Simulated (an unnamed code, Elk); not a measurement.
**Dielectric function and optical constants of KTlSO (model structure)**

Aim: the dielectric function of KTlSO (model structure), and the optical constants that follow from it. The cell was made here by substitution or stacking, whether or not such a phase is known. It was built so: 1 of the 2 O atoms of the cell replaced by S in the R-3m structure of KTlO2. The cell is first relaxed with the unnamed code.

Method: DFT, PBE, all-electron APW+lo, Dirac cores, scalar-relativistic bands, independent-particle optical response without local fields, in Elk 11.2.3 (patched build).

## 1. The structure

Symmetry: R3m, No. 160, trigonal system. The conventional cell has a = 3.706 Å, b = 3.706 Å, c = 19.645 Å, α = 90.00°, β = 90.00°, γ = 120.00°. Nearest to Tl lie 3 S at 2.50 Å and 3 O at 2.50 Å. Nearest to K lie 3 O at 2.92 Å and 3 S at 2.92 Å. Nearest to S lie 3 Tl at 2.50 Å and 3 K at 2.92 Å. Nearest to O lie 3 Tl at 2.50 Å and 3 K at 2.92 Å. 1 of the 2 O atoms of the cell replaced by S in the R-3m structure of KTlO2. Farther neighbours and most contacts between anions are not listed.

## 2. Relaxation

The structure was built or cut out here, so it is relaxed before any spectrum is computed.

This step: DFT, PBE, plane-wave PAW, default files, scalar-relativistic, relaxation (unnamed code).

Contents of input.yaml:

```yaml
crystal:
  lattice:
    - [1.8530316297, 1.0698483102, 6.5484663]
    - [-1.8530316297, 1.0698483102, 6.5484663]
    - [0.0, -2.1396966204, 6.5484663]
  atoms:
    - { symbol: Tl, position: [0.0, 0.0, 0.0] }
    - { symbol: K, position: [0.5, 0.5, 0.5] }
    - { symbol: S, position: [0.26791574, 0.26791574, 0.26791574] }
    - { symbol: O, position: [0.73208426, 0.73208426, 0.73208426] }
kpoints:
  mp_grid: { grid: [7, 7, 7] }
scf:
  occupations: { method: fermi_dirac, width: 0.05 }
hamiltonian:
  xc: pbe
output:
  forces: true
  stress: true
relax:
  f_tol: 0.02
  max_steps: 50
  cell: {}
```

The run is started by

```console
> dft run input.yaml --threads 4 --pin off --max-ram 8192MiB --backend cpu --events-out ev --progress --plain --runs-dir out
```

Numbers of over 12 decimals in the logs are rounded to 6 here.

The program printed:

```text
basis.fft_grid_basis auto: the FFT boxes are laid along the combinations [[1, 0, -1], [0, 1, -1], [0, 0, 1]] of the cell's own vectors, 3.706, 3.706 and 6.889 Å long. The dense box has 25×25×48 points. Along the cell's own vectors, as sized, it would have 48×48×48, 3.69 times as many. Of the 6 symmetry operations that the crystal satisfies within crystal.symmetry.tolerance (time reversal apart; of a slab, those that  [...]
Engine: dft, aarch64-unknown-linux-gnu
Pseudopotentials: kind: paw
Pseudopotential: Tl, paw, valence charge 13, recommended cutoff 420 eV (normal), Tl.paw
Pseudopotential: K, paw, valence charge 9, recommended cutoff 420 eV (normal), K.paw
Pseudopotential: S, paw, valence charge 6, recommended cutoff 420 eV (normal), S.paw
Pseudopotential: O, paw, valence charge 6, recommended cutoff 420 eV (normal), O.paw
Functional definition: PBE
  parameter kappa = 0.804
  parameter beta = 0.066725
  exchange = pbe_x(kappa = kappa, mu = beta*pi^2/3)
  correlation = pbe_c(beta = beta)
Crystal: 4 atoms, lattice volume = 77.893 Å³
Basis set: ecut = 420 eV, 1533 PW (Γ), FFT grids on a1−a3, a2−a3, a3, exchange–correlation on 50×50×96 points (8 copies of the dense FFT grid, shifted against one another)
Bands: 21, of which v1, the nominal top of the filled ones, is band 17 counted from 1 (16 counted from 0)
Symmetry: 6 space group operations
Space group: R3m (ITA 160), of the structure as read, at distance tolerance 4.3e-5 Å
k-points: 44 of 343 (time reversal used)
Non-local potential: Tl, projectors of the file, l = 0: 2, l = 1: 2, l = 2: 2, l = 3: 1
Non-local potential: K, projectors of the file, l = 0: 3, l = 1: 2, l = 2: 2
Non-local potential: S, projectors of the file, l = 0: 2, l = 1: 2, l = 2: 2
Non-local potential: O, projectors of the file, l = 0: 2, l = 1: 2, l = 2: 1
PAW form: soft (Blöchl's): semilocal exchange-correlation on the pseudo side does not see the compensation charge
PAW one-centre angular grid: Tl, 590 points (default); XC on 64 Gauss nodes
PAW one-centre angular grid: K, 110 points (default); XC on 64 Gauss nodes
PAW one-centre angular grid: S, 110 points (default); XC on 64 Gauss nodes
PAW one-centre angular grid: O, 110 points (default); XC on 64 Gauss nodes
Initial density: superposition of atomic densities (neutral atoms: chi_scale 0, normalization atom), corrected by the library's trained network
Initial wavefunctions: pseudopotential atomic-orbital guess
Functional: x = pbe(κ = 0.804, μ = 0.219515), c = pbe(β = 0.066725)
SCF iter   1: F=—  HF=-14451.152951 eV  |F-HF|=—  |Δ(HF+E_count)|=         —  Δρ=3.52e-3  dr2=1.15e-2  ethr=1.77e-3  ⟨swp⟩=6.5  Hψ=5160  notcnv=0
preconditioner: auto → Resta (q_TF=auto, 2.376 Å⁻¹)  ε∞=4.3  [insulator: Δε(μ)=1.125 eV  Ē_g=13.111 eV  σ=0.050 eV  W_gap=1.00  n_scr=22 (ndim 8)  ℏωp=23.8 eV  f_vac=0.035  D(μ)=0.00/eV (n_scr^D=0)  ε∞_Penn≈4.3]
SCF iter   2: F=—  HF=-14451.149429 eV  |F-HF|=—  |Δ(HF+E_count)|=   3.52e-3  Δρ=1.72e-3  dr2=2.29e-3  ethr=3.37e-5  ⟨swp⟩=1.3  Hψ=1327  notcnv=0
SCF iter   3: F=—  HF=-14451.148895 eV  |F-HF|=—  |Δ(HF+E_count)|=   5.35e-4  Δρ=3.28e-4  dr2=1.25e-4  ethr=6.74e-6  ⟨swp⟩=2.0  Hψ=1146  notcnv=0
SCF iter   4: F=—  HF=-14451.148896 eV  |F-HF|=—  |Δ(HF+E_count)|=   1.89e-6  Δρ=3.29e-4  dr2=9.15e-5  ethr=3.67e-7  ⟨swp⟩=2.0  Hψ=1628  notcnv=0
SCF iter   5: F=—  HF=-14451.148879 eV  |F-HF|=—  |Δ(HF+E_count)|=   1.72e-5  Δρ=1.12e-4  dr2=1.04e-5  ethr=2.69e-7  ⟨swp⟩=2.0  Hψ=1500  notcnv=0
SCF iter   6: F=—  HF=-14451.148880 eV  |F-HF|=—  |Δ(HF+E_count)|=   1.23e-6  Δρ=2.71e-5  dr2=6.35e-7  ethr=3.07e-8  ⟨swp⟩=2.0  Hψ=1124  notcnv=0
SCF iter   7: F=-14451.148881 eV  HF=-14451.148881 eV  |F-HF|=3.21e-8  |Δ(HF+E_count)|=   5.29e-7  Δρ=4.50e-6  dr2=1.92e-8  ethr=2.94e-10  ⟨swp⟩=4.6  Hψ=3403  notcnv=0
SCF 1 converged in 7 iterations: F = -14451.148881 eV  dr2 = 1.92e-8
  greatest PAW one-centre occupation: 0.988 electrons in one spin orbital (limit 2), on the K atom at site 1 (counted from 0), in its partial waves of l = 0
relax step   1: F+E_penalty+E_count = -14451.14888098 eV  Δ(F+E_penalty+E_count) = +0.000e0 eV  max|allowed force component| = 3.060e0 eV/Å  Δτ_max = 0.0000 Å  P = +8.318 GPa  Ω = 77.893 Å³  (7 SCF iters, dr2 threshold 1.00e-7 eV, accepted)
Crystal: 4 atoms, lattice volume = 81.168 Å³
Basis set: ecut = 420 eV, 1571 PW (Γ), FFT grids on a1−a3, a2−a3, a3, exchange–correlation on 50×50×96 points (8 copies of the dense FFT grid, shifted against one another)
Initial density: handed on by an earlier stage of this run
Initial wavefunctions: those handed on with the density
iter 1 solved again at ethr=1.17e-3 eV; its pass at ethr=3.10e-3 eV (dr2=3.97e-1 eV) is discarded
SCF iter   1: F=—  HF=-14451.837553 eV  |F-HF|=—  |Δ(HF+E_count)|=         —  Δρ=2.09e-2  dr2=3.97e-1  ethr=1.17e-3  ⟨swp⟩=1.0  Hψ=5864  notcnv=0
preconditioner: auto → Resta (q_TF=auto, 2.360 Å⁻¹)  ε∞=4.2  [insulator: Δε(μ)=0.226 eV  Ē_g=13.019 eV  σ=0.050 eV  W_gap=0.65  n_scr=22 (ndim 8)  ℏωp=23.3 eV  f_vac=0.036  D(μ)=0.11/eV (n_scr^D=0)  ε∞_Penn≈4.2]
SCF iter   2: F=—  HF=-14451.735421 eV  |F-HF|=—  |Δ(HF+E_count)|=   1.02e-1  Δρ=8.77e-3  dr2=4.76e-2  ethr=1.17e-3  ⟨swp⟩=2.1  Hψ=1554  notcnv=0
SCF iter   3: F=—  HF=-14451.727054 eV  |F-HF|=—  |Δ(HF+E_count)|=   8.37e-3  Δρ=5.72e-3  dr2=2.52e-2  ethr=1.40e-4  ⟨swp⟩=2.0  Hψ=1966  notcnv=0
SCF iter   4: F=—  HF=-14451.723589 eV  |F-HF|=—  |Δ(HF+E_count)|=   3.46e-3  Δρ=1.45e-3  dr2=1.87e-3  ethr=7.40e-5  ⟨swp⟩=2.1  Hψ=1339  notcnv=0
SCF iter   5: F=—  HF=-14451.723808 eV  |F-HF|=—  |Δ(HF+E_count)|=   2.19e-4  Δρ=3.07e-4  dr2=1.09e-4  ethr=5.50e-6  ⟨swp⟩=2.3  Hψ=1329  notcnv=0
SCF iter   6: F=—  HF=-14451.723812 eV  |F-HF|=—  |Δ(HF+E_count)|=   4.22e-6  Δρ=1.05e-4  dr2=9.60e-6  ethr=3.22e-7  ⟨swp⟩=2.1  Hψ=1388  notcnv=0
SCF iter   7: F=—  HF=-14451.723823 eV  |F-HF|=—  |Δ(HF+E_count)|=   1.09e-5  Δρ=2.25e-5  dr2=4.99e-7  ethr=2.82e-8  ⟨swp⟩=2.4  Hψ=1597  notcnv=0
SCF iter   8: F=-14451.723824 eV  HF=-14451.723823 eV  |F-HF|=4.17e-8  |Δ(HF+E_count)|=   3.53e-7  Δρ=6.47e-6  dr2=5.13e-8  ethr=1.18e-9  ⟨swp⟩=4.0  Hψ=3131  notcnv=0
SCF 2 converged in 8 iterations: F = -14451.723824 eV  dr2 = 5.13e-8
relax step   2: F+E_penalty+E_count = -14451.72382354 eV  Δ(F+E_penalty+E_count) = -5.749e-1 eV  max|allowed force component| = 3.583e-1 eV/Å  Δτ_max = 0.1908 Å  P = +2.230 GPa  Ω = 81.168 Å³  energy of the carried Pulay correction = -3.666e-3 eV  (8 SCF iters, dr2 threshold 4.00e-7 eV, accepted)
Crystal: 4 atoms, lattice volume = 83.541 Å³
Basis set: ecut = 420 eV, 1655 PW (Γ), FFT grids on a1−a3, a2−a3, a3, exchange–correlation on 50×50×96 points (8 copies of the dense FFT grid, shifted against one another)
iter 1 solved again at ethr=2.22e-4 eV; its pass at ethr=3.10e-3 eV (dr2=7.55e-2 eV) is discarded
SCF iter   1: F=—  HF=-14451.773384 eV  |F-HF|=—  |Δ(HF+E_count)|=         —  Δρ=5.52e-3  dr2=7.42e-2  ethr=2.22e-4  ⟨swp⟩=1.0  Hψ=5617  notcnv=0
preconditioner: auto → Resta (q_TF=auto, 2.349 Å⁻¹)  ε∞=4.2  [insulator: Δε(μ)=0.217 eV  Ē_g=12.862 eV  σ=0.050 eV  W_gap=0.78  n_scr=22 (ndim 8)  ℏωp=23.0 eV  f_vac=0.038  D(μ)=0.14/eV (n_scr^D=0)  ε∞_Penn≈4.2]
SCF iter   2: F=—  HF=-14451.762206 eV  |F-HF|=—  |Δ(HF+E_count)|=   1.12e-2  Δρ=4.32e-3  dr2=1.54e-2  ethr=2.18e-4  ⟨swp⟩=2.2  Hψ=1340  notcnv=0
SCF iter   3: F=—  HF=-14451.759640 eV  |F-HF|=—  |Δ(HF+E_count)|=   2.57e-3  Δρ=1.45e-3  dr2=4.02e-3  ethr=4.53e-5  ⟨swp⟩=2.0  Hψ=1770  notcnv=0
SCF iter   4: F=—  HF=-14451.759053 eV  |F-HF|=—  |Δ(HF+E_count)|=   5.87e-4  Δρ=6.12e-4  dr2=9.43e-4  ethr=1.18e-5  ⟨swp⟩=1.0  Hψ=964  notcnv=0
SCF iter   5: F=—  HF=-14451.758887 eV  |F-HF|=—  |Δ(HF+E_count)|=   1.66e-4  Δρ=1.49e-4  dr2=4.98e-5  ethr=2.77e-6  ⟨swp⟩=2.3  Hψ=1220  notcnv=0
SCF iter   6: F=—  HF=-14451.758867 eV  |F-HF|=—  |Δ(HF+E_count)|=   2.00e-5  Δρ=3.56e-5  dr2=1.76e-6  ethr=1.47e-7  ⟨swp⟩=2.1  Hψ=1596  notcnv=0
SCF iter   7: F=-14451.758868 eV  HF=-14451.758868 eV  |F-HF|=3.71e-8  |Δ(HF+E_count)|=   1.12e-6  Δρ=6.31e-6  dr2=5.15e-8  ethr=1.18e-9  ⟨swp⟩=4.0  Hψ=3273  notcnv=0
SCF 3 converged in 7 iterations: F = -14451.758868 eV  dr2 = 5.15e-8
relax step   3: F+E_penalty+E_count = -14451.75886819 eV  Δ(F+E_penalty+E_count) = -3.504e-2 eV  max|allowed force component| = 2.701e-1 eV/Å  Δτ_max = 0.0498 Å  P = +0.521 GPa  Ω = 83.541 Å³  energy of the carried Pulay correction = -6.230e-3 eV  (7 SCF iters, dr2 threshold 4.00e-7 eV, accepted)
[...]
relax step   4: F+E_penalty+E_count = -14451.76854811 eV  Δ(F+E_penalty+E_count) = -9.680e-3 eV  max|allowed force component| = 6.578e-2 eV/Å  Δτ_max = 0.0338 Å  P = -0.127 GPa  Ω = 84.261 Å³  energy of the carried Pulay correction = -6.992e-3 eV  (6 SCF iters, dr2 threshold 4.00e-7 eV, accepted)
[...]
relax step   5: F+E_penalty+E_count = -14451.77026544 eV  Δ(F+E_penalty+E_count) = -1.717e-3 eV  max|allowed force component| = 1.695e-2 eV/Å  Δτ_max = 0.0235 Å  P = +0.040 GPa  Ω = 84.090 Å³  energy of the carried Pulay correction = -6.812e-3 eV  (7 SCF iters, dr2 threshold 2.70e-7 eV, accepted)
[...]
relax step   6: F+E_penalty+E_count = -14451.77026355 eV  Δ(F+E_penalty+E_count) = +1.894e-6 eV  max|allowed force component| = 2.881e-3 eV/Å  Δτ_max = 0.0027 Å  P = +0.010 GPa  Ω = 84.127 Å³  energy of the carried Pulay correction = -6.851e-3 eV  (6 SCF iters, dr2 threshold 8.16e-9 eV, accepted)
[...]
relax step   7: F+E_penalty+E_count = -14451.78028126 eV  Δ(F+E_penalty+E_count) = -1.002e-2 eV  max|allowed force component| = 2.692e-3 eV/Å  Δτ_max = 0.0000 Å  P = +0.173 GPa  Ω = 84.127 Å³  stress off target by 2.22e-1 GPa  SCF on the basis re-selected at this cell (its energy is not comparable with the rows above)  (7 SCF iters)
[...]
relax step   8: F+E_penalty+E_count = -14451.78018004 eV  Δ(F+E_penalty+E_count) = +1.012e-4 eV  max|allowed force component| = 5.256e-3 eV/Å  Δτ_max = 0.0033 Å  P = +0.032 GPa  Ω = 84.408 Å³  energy of the carried Pulay correction = -2.965e-4 eV  (6 SCF iters, dr2 threshold 1.23e-7 eV, accepted)
[...]
relax step   9: F+E_penalty+E_count = -14451.78014026 eV  Δ(F+E_penalty+E_count) = +3.978e-5 eV  max|allowed force component| = 2.592e-4 eV/Å  Δτ_max = 0.0002 Å  P = +0.001 GPa  Ω = 84.451 Å³  energy of the carried Pulay correction = -3.446e-4 eV  (5 SCF iters, dr2 threshold 7.17e-9 eV, accepted)
iter 1 solved again at ethr=4.59e-8 eV; its pass at ethr=3.10e-3 eV (dr2=1.56e-5 eV) is discarded
SCF iter   1: F=—  HF=-14451.780472 eV  |F-HF|=—  |Δ(HF+E_count)|=         —  Δρ=2.89e-5  dr2=4.62e-8  ethr=4.59e-8  ⟨swp⟩=3.2  Hψ=7308  notcnv=0
preconditioner: auto → Resta (q_TF=auto, 2.344 Å⁻¹)  ε∞=4.2  [insulator: Δε(μ)=0.199 eV  Ē_g=12.792 eV  σ=0.050 eV  W_gap=0.59  n_scr=22 (ndim 8)  ℏωp=22.9 eV  f_vac=0.040  D(μ)=0.07/eV (n_scr^D=0)  ε∞_Penn≈4.2]
SCF iter   2: F=—  HF=-14451.780446 eV  |F-HF|=—  |Δ(HF+E_count)|=   2.64e-5  Δρ=1.48e-5  dr2=3.15e-8  ethr=1.36e-10  ⟨swp⟩=2.0  Hψ=1668  notcnv=0
SCF iter   3: F=—  HF=-14451.780449 eV  |F-HF|=—  |Δ(HF+E_count)|=   2.69e-6  Δρ=7.71e-6  dr2=1.26e-8  ethr=9.26e-11  ⟨swp⟩=2.0  Hψ=1135  notcnv=0
SCF iter   4: F=—  HF=-14451.780449 eV  |F-HF|=—  |Δ(HF+E_count)|=   7.33e-7  Δρ=5.07e-7  dr2=1.90e-10  ethr=3.71e-11  ⟨swp⟩=2.0  Hψ=1615  notcnv=0
SCF iter   5: F=—  HF=-14451.780449 eV  |F-HF|=—  |Δ(HF+E_count)|=  2.36e-10  Δρ=2.16e-7  dr2=4.27e-11  ethr=1.00e-12  ⟨swp⟩=4.0  Hψ=3260  notcnv=0
SCF iter   6: F=-14451.780449 eV  HF=-14451.780449 eV  |F-HF|=9.09e-12  |Δ(HF+E_count)|=  2.76e-10  Δρ=3.97e-8  dr2=1.36e-12  ethr=1.00e-12  ⟨swp⟩=4.0  Hψ=3254  notcnv=0
SCF 10 converged in 6 iterations: F = -14451.780449 eV  dr2 = 1.36e-12
relax step  10: F+E_penalty+E_count = -14451.78044927 eV  Δ(F+E_penalty+E_count) = -3.090e-4 eV  max|allowed force component| = 2.334e-4 eV/Å  Δτ_max = 0.0000 Å  P = +0.004 GPa  Ω = 84.451 Å³  stress off target by 8.97e-3 GPa  SCF on the basis re-selected at this cell (its energy is not comparable with the rows above)  (6 SCF iters)
basis re-selected at this cell: Δ(F+E_penalty+E_count) = -3.090e-4 eV, ΔP = +0.003 GPa vs the last step (what re-selecting the basis moved, of the pressure what is left beyond the Pulay correction that the steps carried, after the strain that the cell walked since its last selection, with what the two solves' SCF thresholds leave and, on support functions, any second-order correction that the steps lacked; it is no m [...]
SCF converged after 6 iterations
Free energy (F): -14451.780449 eV
Harris-Foulkes:  -14451.780449 eV  (|F-HF|=9.09e-12)
Internal energy: -14451.779613 eV  (E = F + TS)
E sigma→0 (E₀):  -14451.780031 eV
Entropy (-TS):   -0.000836 eV (-0.209 meV/atom)
Fermi energy:    6.621235 eV
--- Per-component energies (eV) ---
  E_band       = -99.845032
  E_kinetic    = 872.633679
  E_local      = -2129.415665  (includes V_loc(G=0)·N_el)
  E_nonlocal   = 407.979377
  E_hartree    = 793.844889
  E_xc         = -533.600053
  E_vxc        = -485.013279  (∫ρ·V_xc dr)
  E_paw        = -11711.697024  (= ΣΔE_a)
  E_vpaw       = -353.721302  (= ΣTr[D̂ρ^β])
  E_aug_tail   = 0.002371  (compensation charges beyond the density's cutoff)
  E_ewald      = -2151.527188
  E_smearing   = -0.000836  (= −TS)
  E_closure    = -0.000000  (closes the sum)
  Σ components = -14451.780449   (vs F -14451.780449, Δ=0.00e0)
--- Forces (eV/Å), atoms counted from 1 ---
  atom   1  Tl    -0.00000000     0.00000000    -0.00008883
  atom   2  K      0.00000000    -0.00000000     0.00013789
  atom   3  S      0.00000000     0.00000000    -0.00023325
  atom   4  O     -0.00000000    -0.00000000     0.00018497
  max |Σ_I F_I| component: 7.85e-7 eV/Å
--- Stress (GPa, compression-positive) ---
        0.001125       0.000000       0.000000
        0.000000       0.001125      -0.000000
        0.000000      -0.000000       0.008969
  P = ⅓ Tr σ = 0.0037 GPa (0.037 kbar)
--- Relaxed structure (8 steps of the walk, 8 accepted, 2 SCFs on fresh bases) ---
  F+E_penalty+E_count = -14451.78044927 eV   max|allowed force component| = 2.334e-4 eV/Å   (the final SCF, on the basis selected at the relaxed cell)
  cell:  # Å, volume = 84.4514 Å³
    - [1.893520, 1.093224, 6.799490]
    - [-1.893520, 1.093224, 6.799490]
    - [-1.4584872132906643e-17, -2.186449, 6.799490]
  atoms:
    - { symbol: Tl, position: [0.010111, 0.010111, 0.010111] }
    - { symbol: K, position: [0.485694, 0.485694, 0.485694] }
    - { symbol: S, position: [0.268564, 0.268564, 0.268564] }
    - { symbol: O, position: [0.735631, 0.735631, 0.735631] }
```

The job ended after 15 s (4 threads of Arm Neoverse V2, shared host; peak memory 0.47 GiB).

Relaxation path:

| step | energy less that of the first step (eV) | largest force component (eV/Å) | pressure (GPa) | volume (Å³) |
| --- | --- | --- | --- | --- |
| 1 | 0.0000 | 3.0601 | 8.32 | 77.89 |
| 2 | -0.5749 | 0.3583 | 2.23 | 81.17 |
| 3 | -0.6100 | 0.2701 | 0.52 | 83.54 |
| 4 | -0.6197 | 0.0658 | -0.13 | 84.26 |
| 5 | -0.6214 | 0.0170 | 0.04 | 84.09 |
| 6 | -0.6214 | 0.0029 | 0.01 | 84.13 |
| 7* | -0.6314 | 0.0027 | 0.17 | 84.13 |
| 8 | -0.6313 | 0.0053 | 0.03 | 84.41 |
| 9 | -0.6313 | 0.0003 | 0.00 | 84.45 |
| 10* | -0.6316 | 0.0002 | 0.00 | 84.45 |

Relaxation steps marked * repeat the geometry before them on a plane-wave basis chosen anew for their cell, so energy and pressure can jump there.

Forces are held to the 6 operations that the run works with; a distortion that breaks them can't arise in this run.

| conventional cell, symmetrised | before | after | change |
| --- | --- | --- | --- |
| a (Å) | 3.706 | 3.787 | +2.2 % |
| b (Å) | 3.706 | 3.787 | +2.2 % |
| c (Å) | 19.645 | 20.398 | +3.8 % |
| volume (Å³/atom) | 19.47 | 21.11 | +8.4 % |

The atoms that moved most (Å, as changes of fractional coordinates times the final cell):

| atom | dx | dy | dz | length |
| --- | --- | --- | --- | --- |
| K2 | 0.000 | 0.000 | -0.292 | 0.292 |
| Tl1 | 0.000 | 0.000 | 0.206 | 0.206 |
| O4 | 0.000 | 0.000 | 0.072 | 0.072 |
| S3 | 0.000 | 0.000 | 0.013 | 0.013 |

The relaxed structure:

```cif
data_structure
_symmetry_space_group_name_H-M 'P 1'
_symmetry_Int_Tables_number 1
_cell_length_a 7.1424
_cell_length_b 7.1424
_cell_length_c 7.1424
_cell_angle_alpha 30.747
_cell_angle_beta 30.747
_cell_angle_gamma 30.747
_cell_volume 84.45
loop_
_atom_site_label
_atom_site_type_symbol
_atom_site_fract_x
_atom_site_fract_y
_atom_site_fract_z
_atom_site_occupancy
Tl1 Tl 0.01011 0.01011 0.01011 1
K2 K 0.48569 0.48569 0.48569 1
S3 S 0.26856 0.26856 0.26856 1
O4 O 0.73563 0.73563 0.73563 1
```

The relaxation ends with a largest force component of 2.3e-4 eV/Å and a pressure of 0.00 GPa.

(Part 1 of 3 ends here.)

[Machine, clock and banner lines and Python warnings are left out of the logs.]

[Logs are printed without paths, hosts, clocks, repeated set-up lines and the standing remarks that a program may print on its own settings, such as how far it seeks lower states.]

[Hosts, paths, dates, database ids (printed as entryN), source tags and the programs' standing remarks are cut or masked in the printed files.]
